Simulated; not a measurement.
# Simulated STM of Cu(110)-(3x1)-In surface alloy, part 2 of 3

Wanted: filled- and empty-state images of Cu(110)-(3x1)-In surface alloy.

Plane-wave DFT, PBEsol, built-in PAW (the session's first sound run).

So far, work function, upper face (eV): step 2 (relaxing the slab) 4.25.

## Step 3: Images and spectra

This step: plane-wave DFT, PBEsol, built-in PAW; Tersoff-Hamann images.

In the Tersoff-Hamann model the current follows the density of the states between the Fermi level and the bias, at the tip's place. That density is a faint tail, so the mesh is dense, empty bands are added and converged tightly, and narrow windows give the spectrum.

The input, input.yaml:

```yaml
crystal:
  lattice:
    - [3.61, 0.0, 0.0]
    - [0.0, 7.6579664403, 0.0]
    - [0.0, 0.0, 22.5653109602]
  atoms:
    - { symbol: Cu, position: [0.0, 1.7e-09, 0.3766843725] }
    - { symbol: Cu, position: [0.0, 0.3333333317, 0.3766843725] }
    - { symbol: Cu, position: [0.0, 0.6666666667, 0.3766843725] }
    - { symbol: Cu, position: [0.5, 0.1666666667, 0.4332458683] }
    - { symbol: Cu, position: [0.5, 0.5000000017, 0.4332458683] }
    - { symbol: Cu, position: [0.5, 0.8333333317, 0.4332458683] }
    - { symbol: Cu, position: [0.0, 0.0008772374, 0.4859348538] }
    - { symbol: Cu, position: [0.0, 0.3324560959, 0.4859348538] }
    - { symbol: Cu, position: [0.0, 0.6666666667, 0.4867011038] }
    - { symbol: Cu, position: [0.5, 0.1666666667, 0.5436617862] }
    - { symbol: Cu, position: [0.5, 0.4950851691, 0.5432969338] }
    - { symbol: Cu, position: [0.5, 0.8382481642, 0.5432969338] }
    - { symbol: Cu, position: [0.0, 0.0064930181, 0.5937561282] }
    - { symbol: Cu, position: [0.0, 0.3268403152, 0.5937561282] }
    - { symbol: In, position: [0.0, 0.6666666667, 0.6114928975] }
kpoints:
  mp_grid: { grid: [16, 8, 1] }
hamiltonian:
  xc: pbesol
scf:
  occupations: { method: fermi_dirac, width: 0.05 }
  convergence: { dr2_threshold: 1.0e-09 }
  n_extra_bands: 30
efield:
  axis: 3
  dipole_correction: true
  ramp_position: 0.97
  ramp_width: 0.06
output:
  band_densities:
    - { e_range: [-0.1, 0] }
    - { e_range: [-0.5, 0] }
    - { e_range: [-1.0, 0] }
    - { e_range: [0, 0.1] }
    - { e_range: [0, 0.5] }
    - { e_range: [0, 1.0] }
    - { e_range: [-2.0, -1.8] }
    - { e_range: [-1.8, -1.6] }
    - { e_range: [-1.6, -1.4] }
    - { e_range: [-1.4, -1.2] }
    - { e_range: [-1.2, -1.0] }
    - { e_range: [-1.0, -0.8] }
    - { e_range: [-0.8, -0.6] }
    - { e_range: [-0.6, -0.4] }
    - { e_range: [-0.4, -0.2] }
    - { e_range: [-0.2, 0.0] }
    - { e_range: [0.0, 0.2] }
    - { e_range: [0.2, 0.4] }
    - { e_range: [0.4, 0.6] }
    - { e_range: [0.6, 0.8] }
    - { e_range: [0.8, 1.0] }
    - { e_range: [1.0, 1.2] }
    - { e_range: [1.2, 1.4] }
    - { e_range: [1.4, 1.6] }
    - { e_range: [1.6, 1.8] }
    - { e_range: [1.8, 2.0] }
  band_residual_tolerance: 0.0001
  dos: { projected: true, e_range: [-5, 4] }
  write_potential: true
  write_density: true
  volumetric_format: npy
```

On the command line:

```
dft run input.yaml --threads 4 --pin off --max-ram 6144MiB --backend cpu --events-out ev --progress --plain --runs-dir out
```

Numbers of over 12 decimals in the logs are rounded to 6 here.

Log:

```text
[...]
Crystal: 15 atoms, lattice volume = 623.824 Å³
Basis set: ecut = 420 eV, 12155 PW (Γ)
Bands: 170, of which v1, the nominal top of the filled ones, is band 140 counted from 1 (139 counted from 0)
Symmetry: 4 space group operations
[...]
k-points: 45 of 128
[...]
SCF iter   1: F=—  HF=-97762.397454 eV  |F-HF|=—  |Δ(HF+E_count)|=         —  Δρ=1.08e-2  dr2=5.69e-1  ethr=1.77e-3  p=0.010 e·Å  D=2.98e-3 V/Å  ΔV_dip=-0.07 eV  dr2_dipole=2.33e-2  V_vac-E_F(+/−)=4.16/4.23 eV  ⟨swp⟩=8.0  Hψ=34105  notcnv=0  defer=550
[...]
SCF iter  15: F=-97762.306709 eV  HF=-97762.306709 eV  |F-HF|=5.82e-10  |Δ(HF+E_count)|=   3.01e-9  Δρ=1.75e-7  dr2=1.86e-10  ethr=1.00e-12  p=0.016 e·Å  D=4.55e-3 V/Å  ΔV_dip=-0.10 eV  dr2_dipole=5.38e-13  V_vac-E_F(+/−)=4.22/4.32 eV  ⟨swp⟩=5.8  Hψ=19011  notcnv=0
SCF 1 converged in 15 iterations: F = -97762.306709 eV  dr2 = 1.86e-10
[...]
SCF converged after 15 iterations
Free energy (F): -97762.306709 eV
[...]
Internal energy: -97762.264778 eV  (E = F + TS)
E sigma→0 (E₀):  -97762.285743 eV
Entropy (-TS):   -0.041931 eV (-2.795 meV/atom)
Fermi energy:    1.887643 eV
Dipole field:    D = 0.004546 V/Å  (p = 0.015673 e·Å, saw-weighted, corrected)
Work function:   Φ+ = 4.2178 eV   Φ− = 4.3204 eV
[...]
--- Band table (eV; the first three rows and the last of 45) ---
  k-point 0: bands = [... 136 lower, 0.3908, 0.4635, 1.4706, 1.6201, 2.0931, 3.7951, 4.1313, 4.2373, ... 26 higher]
  k-point 1: bands = [... 136 lower, 0.4399, 0.5212, 1.2529, 1.8254, 2.2386, 3.6271, 4.0795, 4.2191, ... 26 higher]
  k-point 2: bands = [... 136 lower, 0.5424, 0.9289, 1.0498, 1.9890, 2.6295, 3.1669, 3.3367, 4.0737, ... 26 higher]
  k-point 44: bands = [... 136 lower, 1.0578, 1.2185, 1.3751, 1.6311, 2.0087, 2.1497, 2.6225, 2.9519, ... 26 higher]
--- Band densities, each state counted as filled ---
  window                                       electrons  max residual (eV)  cut levels
  e_range: [-0.1, 0]                            0.375000             2.4e-6           0
  e_range: [-0.5, 0]                            2.625000             2.4e-6           0
  e_range: [-1, 0]                              5.250000             2.4e-6           0
  e_range: [0, 0.1]                             0.625000             1.0e-5           0
  e_range: [0, 0.5]                             3.015625             4.7e-5           0
  e_range: [0, 1]                               5.312500             4.9e-5           0
  e_range: [-2, -1.8]                          11.531250             1.5e-6           0
  e_range: [-1.8, -1.6]                        13.031250             1.4e-6           0
  e_range: [-1.6, -1.4]                         8.750000             1.8e-6           0
  e_range: [-1.4, -1.2]                         1.828125             1.9e-6           0
  e_range: [-1.2, -1]                           1.203125             2.1e-6           0
  e_range: [-1, -0.8]                           1.437500             2.1e-6           0
  e_range: [-0.8, -0.6]                         0.687500             1.6e-6           0
  e_range: [-0.6, -0.4]                         1.171875             1.9e-6           0
  e_range: [-0.4, -0.2]                         1.171875             2.1e-6           0
  e_range: [-0.2, 0]                            0.781250             2.4e-6           0
  e_range: [0, 0.2]                             1.140625             3.2e-5           0
  e_range: [0.2, 0.4]                           1.265625             4.4e-5           0
  e_range: [0.4, 0.6]                           1.312500             4.9e-5           0
  e_range: [0.6, 0.8]                           0.921875             4.8e-5           0
  e_range: [0.8, 1]                             0.671875             4.3e-5           0
  e_range: [1, 1.2]                             0.859375             4.2e-5           0
  e_range: [1.2, 1.4]                           1.187500             4.2e-5           0
  e_range: [1.4, 1.6]                           1.078125             4.3e-5           0
  e_range: [1.6, 1.8]                           1.156250             5.0e-5           0
  e_range: [1.8, 2]                             0.796875             4.8e-5           0
```

Run time: 4.5 min. Hardware: 4 threads of Arm Neoverse V2, shared host; peak memory 5.4 GiB.

Numbers from this step:

```
energy at zero smearing        : -97762.2857 eV
work function, upper face      : 4.218 eV
work function, lower face      : 4.320 eV
dipole along the normal        : 0.01567 e·Å
decay constant at -0.1 V       : 1.083 Å⁻¹
decay constant at -0.5 V       : 1.179 Å⁻¹
decay constant at -1 V         : 1.213 Å⁻¹
decay constant at +0.1 V       : 1.215 Å⁻¹
decay constant at +0.5 V       : 1.042 Å⁻¹
decay constant at +1 V         : 1.047 Å⁻¹
step between the vacuum levels : -0.1026 eV
```

Tip height over the top atom over a1 and a2. Constant current at the density 1.289e-06 e/Å^3, sample bias +0.1 V.

Ten even steps from '0' (3.29 Å) to '9' (4.38 Å):
```
5555544444443344444445555
6666655555544445555556666
7777766666555555666667777
8887777776666666677777788
8888888777777777777888888
9999988887777777788889999
9999998888877778888899999
9999999888888888888999999
9999999988888888889999999
9999999888888888888999999
9999998888877778888899999
9999988887777777788889999
8888888777777777777888888
8887777776666666677777788
7777766666555555666667777
6666655555544445555556666
5555544444443344444445555
4444433333333333333334444
3332222222222222222222233
1111111111111111111111111
0000000000000000000000000
0000000000000000000000000
0000000000000000000000000
0000000000000000000000000
1111111111111111111111111
3332222222222222222222233
4444433333333333333334444
```
Columns: a1 from 0 to 0.96; rows upwards: a2 from 0 to 0.963.

Tip height over the top atom over a1 and a2. Constant current at the density 3.822e-05 e/Å^3, sample bias +0.5 V.

Ten even steps from '_' (3.41 Å) to '@' (4.34 Å):
```
================--------------------==============
++++++++++++++++++================++++++++++++++++
******************++++++++++++++++****************
################********************##############
%%%%%%%%%%%%%%########################%%%%%%%%%%%%
@@@@@@@@%%%%%%%%%%%%%%########%%%%%%%%%%%%%%@@@@@@
@@@@@@@@@@@@@@%%%%%%%%%%%%%%%%%%%%%%%%@@@@@@@@@@@@
@@@@@@@@@@@@@@@@@@%%%%%%%%%%%%%%%%@@@@@@@@@@@@@@@@
@@@@@@@@@@@@@@@@@@@@%%%%%%%%%%%%@@@@@@@@@@@@@@@@@@
@@@@@@@@@@@@@@@@@@%%%%%%%%%%%%%%%%@@@@@@@@@@@@@@@@
@@@@@@@@@@@@@@%%%%%%%%%%%%%%%%%%%%%%%%@@@@@@@@@@@@
@@@@@@@@%%%%%%%%%%%%%%########%%%%%%%%%%%%%%@@@@@@
%%%%%%%%%%%%%%########################%%%%%%%%%%%%
################********************##############
******************++++++++++++++++****************
++++++++++++++++++================++++++++++++++++
================--------------------==============
----------------::::::::::::::::::::--------------
::::::::::::::::....................::::::::::::::
::::................____________................::
............____________________________..........
........____________________________________......
........____________________________________......
............____________________________..........
::::................____________................::
::::::::::::::::....................::::::::::::::
----------------::::::::::::::::::::--------------
```
Columns: a1 from 0 to 0.96; rows upwards: a2 from 0 to 0.963.

Tip height over the top atom over a1 and a2. Constant current at the density 6.358e-05 e/Å^3, sample bias +1 V.

Values in Å, 12 rows by 16 columns, each cell a mean:
```
3.96 3.95 3.94 3.91 3.88 3.85 3.82 3.80 3.80 3.81 3.83 3.86 3.89 3.92 3.94 3.96
4.14 4.13 4.12 4.09 4.06 4.03 4.00 3.98 3.98 3.99 4.01 4.04 4.07 4.10 4.12 4.14
4.27 4.26 4.25 4.22 4.19 4.16 4.14 4.12 4.11 4.12 4.14 4.17 4.20 4.23 4.25 4.27
4.33 4.32 4.31 4.29 4.26 4.22 4.20 4.18 4.17 4.19 4.21 4.24 4.27 4.29 4.32 4.33
4.31 4.31 4.29 4.27 4.24 4.21 4.18 4.16 4.16 4.17 4.19 4.22 4.25 4.28 4.30 4.31
4.22 4.21 4.20 4.17 4.14 4.11 4.08 4.06 4.06 4.07 4.09 4.12 4.15 4.18 4.20 4.21
4.06 4.06 4.04 4.02 3.99 3.95 3.93 3.91 3.90 3.91 3.93 3.97 4.00 4.02 4.05 4.06
3.88 3.87 3.85 3.83 3.80 3.77 3.74 3.72 3.72 3.73 3.75 3.78 3.81 3.84 3.86 3.87
3.71 3.70 3.69 3.66 3.63 3.60 3.58 3.56 3.56 3.57 3.59 3.62 3.65 3.67 3.69 3.70
3.63 3.62 3.61 3.59 3.56 3.53 3.51 3.49 3.49 3.49 3.51 3.54 3.57 3.60 3.62 3.63
3.65 3.65 3.63 3.61 3.58 3.55 3.53 3.51 3.51 3.52 3.54 3.56 3.59 3.62 3.64 3.65
3.77 3.77 3.75 3.73 3.70 3.67 3.64 3.62 3.62 3.63 3.65 3.68 3.71 3.73 3.76 3.77
```
Columns: a1 from 0 to 0.96; rows upwards: a2 from 0 to 0.963.

Tip height over the top atom over a1 and a2. Constant current at the density 2.581e-04 e/Å^3, sample bias -0.5 V.

Values in Å, 12 rows by 16 columns, each cell a mean:
```
2.37 2.36 2.32 2.28 2.21 2.14 2.07 2.01 2.00 2.03 2.09 2.16 2.24 2.29 2.34 2.36
2.64 2.63 2.60 2.55 2.48 2.40 2.33 2.27 2.25 2.29 2.35 2.43 2.51 2.57 2.61 2.64
2.88 2.86 2.83 2.79 2.73 2.65 2.59 2.53 2.52 2.55 2.61 2.68 2.75 2.81 2.85 2.87
2.99 2.98 2.95 2.90 2.84 2.77 2.71 2.66 2.65 2.68 2.73 2.80 2.87 2.92 2.96 2.98
2.95 2.94 2.91 2.87 2.81 2.74 2.67 2.62 2.61 2.64 2.69 2.77 2.83 2.89 2.93 2.95
2.78 2.77 2.74 2.69 2.63 2.55 2.48 2.42 2.41 2.44 2.51 2.58 2.65 2.71 2.75 2.78
2.51 2.50 2.47 2.42 2.35 2.27 2.20 2.14 2.13 2.16 2.22 2.30 2.38 2.44 2.48 2.51
2.28 2.27 2.24 2.19 2.13 2.06 2.00 1.95 1.94 1.96 2.02 2.09 2.15 2.21 2.25 2.28
2.18 2.17 2.14 2.10 2.04 1.98 1.92 1.88 1.87 1.89 1.94 2.00 2.06 2.11 2.15 2.17
2.14 2.13 2.11 2.06 2.01 1.95 1.90 1.86 1.85 1.87 1.91 1.97 2.03 2.08 2.12 2.14
2.16 2.14 2.12 2.07 2.02 1.96 1.91 1.86 1.85 1.88 1.92 1.98 2.04 2.09 2.13 2.15
2.21 2.20 2.17 2.13 2.07 2.00 1.94 1.90 1.89 1.91 1.96 2.03 2.09 2.14 2.18 2.20
```
Columns: a1 from 0 to 0.96; rows upwards: a2 from 0 to 0.963.

Density over a1 and a2. Constant height 4 Å over the top atom, sample bias -0.5 V.

Ten even steps from '0' (0.20 × 1e-5 e/Å³) to '9' (1.98 × 1e-5 e/Å³):
```
1111111111100001111111111
2222222111111111111222222
3333332222222222222233333
4444443333332233333344444
6665555444433334444555566
7777666555444444555666777
8888877666555555666778888
9999887766665566667788999
9999988776666666677889999
9999887766665566667788999
8888877666555555666778888
7777666555444444555666777
6665555444433334444555566
4444443333332233333344444
3333332222222222222233333
2222222111111111111222222
1111111111100001111111111
1111110000000000000011111
0000000000000000000000000
0000000000000000000000000
0000000000000000000000000
0000000000000000000000000
0000000000000000000000000
0000000000000000000000000
0000000000000000000000000
0000000000000000000000000
1111110000000000000011111
```
Columns: a1 from 0 to 0.96; rows upwards: a2 from 0 to 0.963.

Local density of states 4 A over the top atom against energy, zero at the Fermi level; values in e/(Å³ eV):

| energy (eV) | mean over the cell | over In (atom 15) | over Cu (atom 13) |
| --- | --- | --- | --- |
| -1.90 | 4.5e-6 | 6.7e-6 | 4.7e-6 |
| -1.70 | 5.2e-6 | 1.1e-5 | 3.6e-6 |
| -1.50 | 1.8e-5 | 3.8e-5 | 1.2e-5 |
| -1.30 | 1.3e-5 | 2.9e-5 | 8.7e-6 |
| -1.10 | 1.0e-5 | 1.6e-5 | 9.5e-6 |
| -0.90 | 9.4e-6 | 1.4e-5 | 1.0e-5 |
| -0.70 | 6.4e-6 | 9.0e-6 | 6.8e-6 |
| -0.50 | 1.1e-5 | 2.4e-5 | 7.4e-6 |
| -0.30 | 1.1e-5 | 3.0e-5 | 5.8e-6 |
| -0.10 | 2.0e-5 | 5.1e-5 | 1.1e-5 |
| -0.05 | 3.4e-5 | 8.5e-5 | 1.7e-5 |
| 0.05 | 1.3e-5 | 3.4e-5 | 7.2e-6 |
| 0.10 | 4.5e-5 | 1.1e-4 | 2.7e-5 |
| 0.30 | 1.2e-4 | 2.5e-4 | 7.4e-5 |
| 0.50 | 7.4e-5 | 1.6e-4 | 5.0e-5 |
| 0.70 | 5.2e-5 | 1.2e-4 | 4.1e-5 |
| 0.90 | 2.7e-5 | 4.0e-5 | 2.9e-5 |
| 1.10 | 3.7e-5 | 5.0e-5 | 4.1e-5 |
| 1.30 | 6.4e-5 | 7.6e-5 | 8.2e-5 |
| 1.50 | 5.4e-5 | 6.0e-5 | 6.0e-5 |
| 1.70 | 8.8e-5 | 1.5e-4 | 7.6e-5 |
| 1.90 | 7.7e-5 | 1.9e-4 | 3.9e-5 |

States from -1 to 0 eV. The planar mean of the window's density by height over the top atom:

| height over the top atom (Å) | planar mean of the window's density (e/Å³) |
| --- | --- |
| 1.50 | 0.00401 |
| 1.75 | 0.00238 |
| 2.00 | 0.00137 |
| 2.25 | 7.7e-4 |
| 2.50 | 4.3e-4 |
| 2.75 | 2.4e-4 |
| 3.00 | 1.3e-4 |
| 3.25 | 7.1e-5 |
| 3.50 | 3.9e-5 |
| 3.75 | 2.1e-5 |
| 4.00 | 1.2e-5 |
| 4.25 | 6.3e-6 |
| 4.50 | 3.4e-6 |
| 4.75 | 1.9e-6 |
| 5.00 | 1.0e-6 |
| 5.25 | 5.6e-7 |
| 5.50 | 3.1e-7 |
| 5.75 | 1.7e-7 |
| 6.00 | 9.3e-8 |
| 6.25 | 5.1e-8 |
| 6.50 | 2.8e-8 |
| 6.75 | 1.6e-8 |
| 7.00 | 8.6e-9 |

Projected DOS per atom over height of the atomic layer and energy from the Fermi level. Layers: Cu3 Cu3 Cu3 Cu3 InCu2 from below.

Values in states/eV, 22 rows by 5 columns, each cell a mean:
```
0.05 0.05 0.09 0.07 0.18
0.06 0.05 0.05 0.06 0.15
0.11 0.10 0.08 0.09 0.23
0.14 0.13 0.12 0.14 0.29
0.19 0.14 0.13 0.13 0.31
0.21 0.17 0.15 0.16 0.30
0.24 0.19 0.17 0.17 0.35
0.21 0.15 0.15 0.13 0.34
0.29 0.26 0.26 0.21 0.53
0.31 0.24 0.23 0.20 0.46
0.32 0.28 0.27 0.24 0.45
0.36 0.28 0.31 0.24 0.40
0.56 0.41 0.40 0.30 0.47
6.08 3.41 2.72 1.65 1.71
5.50 3.25 3.49 3.33 3.82
4.05 2.74 2.70 2.98 3.35
3.43 3.81 3.72 3.40 2.49
2.37 3.04 2.90 3.57 1.96
1.43 2.79 1.90 3.18 1.98
0.76 2.31 2.17 2.49 0.87
0.55 1.46 2.19 1.94 0.69
0.47 1.03 1.66 1.10 0.51
```
Columns: height of the atomic layer (Å) from 8.5 to 13.5; rows upwards: energy from the Fermi level (eV) from -4.97 to 3.92.

Band density in the cb plane at fractional x = 0.000, with atoms of Cu and In within 0.2 Å of it.

Values in units of 1e-2 Å⁻³, 11 rows by 16 columns, each cell a mean:
```
0.0 0.1 0.4 0.4 0.1 0.9 0.1 0.5 0.4 0.1 0.0 0.0 0.0 0.0 0.0 0.0
0.0 0.1 0.2 0.1 0.1 0.1 0.1 0.1 0.2 0.1 0.0 0.0 0.0 0.0 0.0 0.0
0.0 0.1 0.2 0.1 0.1 0.2 0.1 0.1 0.2 0.3 0.1 0.0 0.0 0.0 0.0 0.0
0.0 0.1 0.5 0.5 0.1 1.9 0.1 0.1 0.2 0.4 0.1 0.0 0.0 0.0 0.0 0.0
0.0 0.1 0.2 0.1 0.1 0.3 0.1 0.1 0.2 0.4 0.1 0.0 0.0 0.0 0.0 0.0
0.0 0.1 0.2 0.1 0.1 0.1 0.1 0.1 0.2 0.1 0.0 0.0 0.0 0.0 0.0 0.0
0.0 0.1 0.4 0.4 0.1 0.8 0.1 0.4 0.3 0.1 0.0 0.0 0.0 0.0 0.0 0.0
0.0 0.1 0.7 0.7 0.2 1.9 0.1 1.2 0.7 0.1 0.0 0.0 0.0 0.0 0.0 0.0
0.0 0.1 0.2 0.1 0.1 0.1 0.0 0.2 0.1 0.0 0.0 0.0 0.0 0.0 0.0 0.0
0.0 0.1 0.2 0.1 0.1 0.1 0.0 0.2 0.1 0.0 0.0 0.0 0.0 0.0 0.0 0.0
0.0 0.1 0.7 0.7 0.2 1.8 0.1 1.2 0.7 0.0 0.0 0.0 0.0 0.0 0.0 0.0
```
Columns run along c (16.0 Å, from fractional 0.25 to 0.96 of the cell), rows up along b (7.7 Å). Atoms in or near the plane, at fractional coordinates: Cu at (0.38, 0.00), Cu at (0.38, 0.33), Cu at (0.38, 0.67), Cu at (0.49, 0.00), Cu at (0.49, 0.33), Cu at (0.49, 0.67), Cu at (0.59, 0.01), Cu at (0.59, 0.33), In at (0.61, 0.67).

Band density in the cb plane at fractional x = 0.000, with atoms of Cu and In within 0.2 Å of it.

Ten steps, logarithmic in the rise over the least value, from '0' (0.00 Å⁻³) to '9' (0.29 Å⁻³), each cell a mean:
```
00012347852125885212587432100000000000000000
00012334432223443222344322100000000000000000
00011233322222222222233332110000000000000000
00001223322222222222233333210000000000000000
00001223322122333222223343321000000000000000
00001225631113664222223334321000000000000000
00001127851114995222123234321000000000000000
00001226741113784222123334321000000000000000
00001223432112443222223344321000000000000000
00001223322122232222233443211000000000000000
00001223322222222222233332210000000000000000
00011233322222332222233322100000000000000000
00012345642124664212465332100000000000000000
00012358972135996212698532100000000000000000
00012347852125885223697432100000000000000000
00012334432223443223454332100000000000000000
00012233322222332222333321100000000000000000
00012233322222222222333321100000000000000000
00012333322222332223343322100000000000000000
00012335642124664223576432100000000000000000
00012348972135996312698532100000000000000000
```
Columns run along c (16.0 Å, from fractional 0.25 to 0.96 of the cell), rows up along b (7.7 Å). Atoms in or near the plane, at fractional coordinates: Cu at (0.38, 0.00), Cu at (0.38, 0.33), Cu at (0.38, 0.67), Cu at (0.49, 0.00), Cu at (0.49, 0.33), Cu at (0.49, 0.67), Cu at (0.59, 0.01), Cu at (0.59, 0.33), In at (0.61, 0.67).

(Continued in part 3 of 3.)

[Logs are printed without paths, hosts, clocks, repeated set-up lines and the standing remarks that a program may print on its own settings, such as how far it seeks lower states.]

[Hosts, paths, dates, database ids (printed as entryN), source tags and the programs' standing remarks are cut or masked in the printed files.]
